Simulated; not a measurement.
# Scaling of the largest tunnelling decay constant with the gap in compressed rock salt MgO along [001]

Epitaxial MgO films serve as barriers in magnetic tunnel junctions, where the current depends exponentially on how fast an electron state decays inside the oxide. Strain moves the gap, and the decay constant moves with it. Suppose both are known for the rock salt crystal at $a = 4.26$ Å, with tunnelling along the cube axis [001] and zero parallel momentum. The cell is then compressed by 5.0 % in the plane and 5.0 % along the normal. Given the new gap, what is the new decay constant, and what happens to the transmission through a film of fixed thickness?

## The evanescent loop of two coupled bands

MgO has its direct gap at the zone centre. We keep one conduction and one valence state there, with edges $E_c$ and $E_v$, coupled by the momentum matrix element $P$ along the normal. With $A=\hbar|P|/m_0$, the $k\cdot p$ Hamiltonian gives

$$\left(E-E_c-\frac{\hbar^2k^2}{2m_0}\right)\left(E-E_v-\frac{\hbar^2k^2}{2m_0}\right)=(Ak)^2 .$$

Dropping the free-electron term leaves

$$(E-E_c)(E-E_v)=(Ak)^2 .$$

Inside the gap the left side is negative, so $k=i\kappa$ and

$$\kappa(E)=\frac{\sqrt{(E_c-E)(E-E_v)}}{A}.$$

The product under the root is largest at mid-gap, where each factor equals $E_g/2$:

$$\kappa_{\max}=\frac{E_g}{2A}.$$

The dropped term does not alter this value. It shifts both bands equally, so it moves the energy of the vertex but not its height.

Near the conduction edge $E-E_v\approx E_g$, hence $E-E_c\approx A^2k^2/E_g$. Setting this equal to $\hbar^2k^2/2m$ gives

$$m=\frac{\hbar^2E_g}{2A^2},\qquad \kappa_{\max}=\frac{1}{\hbar}\sqrt{\frac{mE_g}{2}},$$

the second being Franz's form. The free-electron term would add $1/m_0$ to the inverse electron mass and subtract it from the inverse hole mass, so $1/m$ is the mean of the two.

## Two scaling limits and the range between them

If $A$ stays fixed, the mass follows the gap and $\kappa_{\max}\propto E_g$. If $m$ stays fixed, $\kappa_{\max}\propto\sqrt{E_g}$.

Remote bands connect the limits. Let them add $\alpha k^2$ to the conduction band and $\beta k^2$ to the valence band, with $\gamma=\alpha-\beta>0$. At $k=i\kappa$ the separation of the uncoupled levels is $E_g-\gamma\kappa^2$, and the two real energies merge at the vertex when this equals $2A\kappa$:

$$E_g=2A\kappa_{\max}+\gamma\kappa_{\max}^2 .$$

For fixed $A$ and $\gamma$, differentiation gives the local power

$$\frac{d\ln\kappa_{\max}}{d\ln E_g}=\frac{2A+\gamma\kappa_{\max}}{2A+2\gamma\kappa_{\max}},$$

which runs from 1 when the direct coupling dominates to 1/2 when the remote bands do.

The amplitude falls as $e^{-\kappa d}$ and the probability as $e^{-2\kappa d}$. With unchanged interface prefactors, the transmission therefore changes by

$$f=\exp[-2(\kappa_2-\kappa_1)d].$$

## The numbers for MgO

| quantity | symbol | value | unit | origin |
| --- | --- | --- | --- | --- |
| gap before | $E_{g,1}$ | 4.420 | eV | computed [1] |
| largest decay constant before (vertex of the loop) | $\kappa_1$ | 0.3170 | 1/Å | computed [1] |
| gap after | $E_{g,2}$ | 5.997 | eV | computed [1] |
| film thickness | $d$ | 20 | Å | chosen condition |
| computed largest decay constant after | $\kappa_2$ | 0.3910 | 1/Å | computed [1] |

[1] Computed: unnamed code, plane-wave DFT, PBE, built-in PAW.

Constants: $\hbar^2/2m_0$ = 3.81 eV Å².

The gap after compression is taken from the calculation, not predicted. The ratio of the gaps is

$$r=\frac{E_{g,2}}{E_{g,1}}=\frac{5.997\ \text{eV}}{4.420\ \text{eV}}=1.357 .$$

The first loop fixes the coupling,

$$A=\frac{E_{g,1}}{2\kappa_1}=\frac{4.420\ \text{eV}}{2\times0.3170\ \text{Å}^{-1}}=6.97\ \text{eV Å},$$

or, equivalently, the mean edge mass,

$$\frac{m}{m_0}=\frac{4(\hbar^2/2m_0)\kappa_1^2}{E_{g,1}}=\frac{4\times3.81\times0.3170^2}{4.420}=0.346 .$$

Both are fitted to $\kappa_1$, so what follows tests the scaling and not the absolute size of $\kappa$.

With fixed coupling,

$$\kappa_2^{(A)}=\kappa_1r=0.3170\times1.357=0.4302\ \text{Å}^{-1}.$$

With fixed mass,

$$\kappa_2^{(m)}=\kappa_1\sqrt r=0.3170\times\sqrt{1.357}=0.3693\ \text{Å}^{-1}.$$

For $d=20$ Å the transmission at the top of the loop changes by

$$f^{(A)}=\exp[-2\times(0.4302-0.3170)\times20]=0.0108,$$

$$f^{(m)}=\exp[-2\times(0.3693-0.3170)\times20]=0.123 .$$

The power that joins the two computed loops follows from $\kappa\propto E_g^{\,n}$, now using the computed decay constant after compression:

$$n=\frac{\ln(\kappa_2/\kappa_1)}{\ln r}=\frac{\ln(0.3910/0.3170)}{\ln1.357}=0.69 .$$

| step | symbol | value | unit |
| --- | --- | --- | --- |
| ratio of the gaps | $r$ | 1.357 | – |
| coupling that the first loop implies | $A$ | 6.97 | eV Å |
| mean edge mass that it implies | $m$ | 0.346 | m₀ |
| decay constant after, fixed coupling | $\kappa_2^{(A)}$ | 0.4302 | 1/Å |
| decay constant after, fixed mass | $\kappa_2^{(m)}$ | 0.3693 | 1/Å |
| change of the transmission at the top of the loop, fixed coupling | $f^{(A)}$ | 0.0108 | – |
| the same, fixed mass | $f^{(m)}$ | 0.123 | – |
| power of the gap that the two computed loops follow | $n$ | 0.69 | – |

| quantity | by hand | reference | unit | hand value less reference |
| --- | --- | --- | --- | --- |
| largest decay constant after, fixed coupling | 0.4302 | 0.3910 (a) | 1/Å | +0.0392 (+10.0 %) |
| largest decay constant after, fixed mass | 0.3693 | 0.3910 (a) | 1/Å | −0.022 (−5.5 %) |
| change of the transmission, fixed coupling | 0.0108 | 0.0518 (a) | – | −0.0410 (−79 %) |

(a) Full calculation, as in [1].

## Weighing the two limits

The reference decay constant comes from a PBE calculation of the compressed crystal. The reference transmission is the same exponential evaluated with the two computed decay constants; it is not a transport calculation through a film with electrodes.

The decay constant rises with the gap, more slowly than in proportion and faster than as the square root. Fixed coupling overshoots by 10.0 %, and fixed mass falls short by 5.5 %. The exponential enlarges these misses: the first limit makes the transmission about five times too small, the second more than twice too large. On the computed loops, compression reduces the transmission to about a twentieth.

The overshoot has a direct reading. Since $A=E_g/2\kappa_{\max}$ in the two-band model, an estimate 10 % too high means that the effective coupling has risen by 10 %. If the Bloch functions shrink uniformly with the lattice, a momentum matrix element grows as the inverse bond length, here by about 5 %. This argument accounts for roughly half of the miss. Remote bands with $\gamma>0$ would act in the same direction, as the vertex condition shows, but the two vertex values alone cannot separate their share from a change of $A$ itself.

The meaning of "fixed thickness" matters as much as the choice of limit. A film that keeps its number of atomic layers becomes about 1 Å thinner under this compression, which raises the transmission after strain by roughly a factor of two over the value at constant $d$. A film clamped to a smaller substrate is a different case again, because it would normally expand along the normal.

PBE makes the gap of MgO much too small, so these decay constants belong to the PBE crystal. Scaling by the gap is also used to carry $\kappa$ to the measured gap, but the power 0.69 should not be transferred to that task unexamined: it includes the effect of shorter bonds, whereas a gap correction leaves the lattice as it is. It also describes only the vertex. At a level held 1 eV below the conduction edge, the full calculation shows the decay constant rising by only about 11 %, roughly half the relative rise at the vertex, and at other parallel momenta the response differs as well.

Measured cost of this study's runs, whether or not they are used above (SCF and transmission, PBE, MgO, 4 atoms, k-mesh 8×8×6, cutoff 420 eV), on shared hosts:

| hardware | wall time |
| --- | --- |
| 2 threads of Arm Neoverse V1 | 9.3 s |
| 2 threads of Arm Neoverse V2 | 5.8 s |
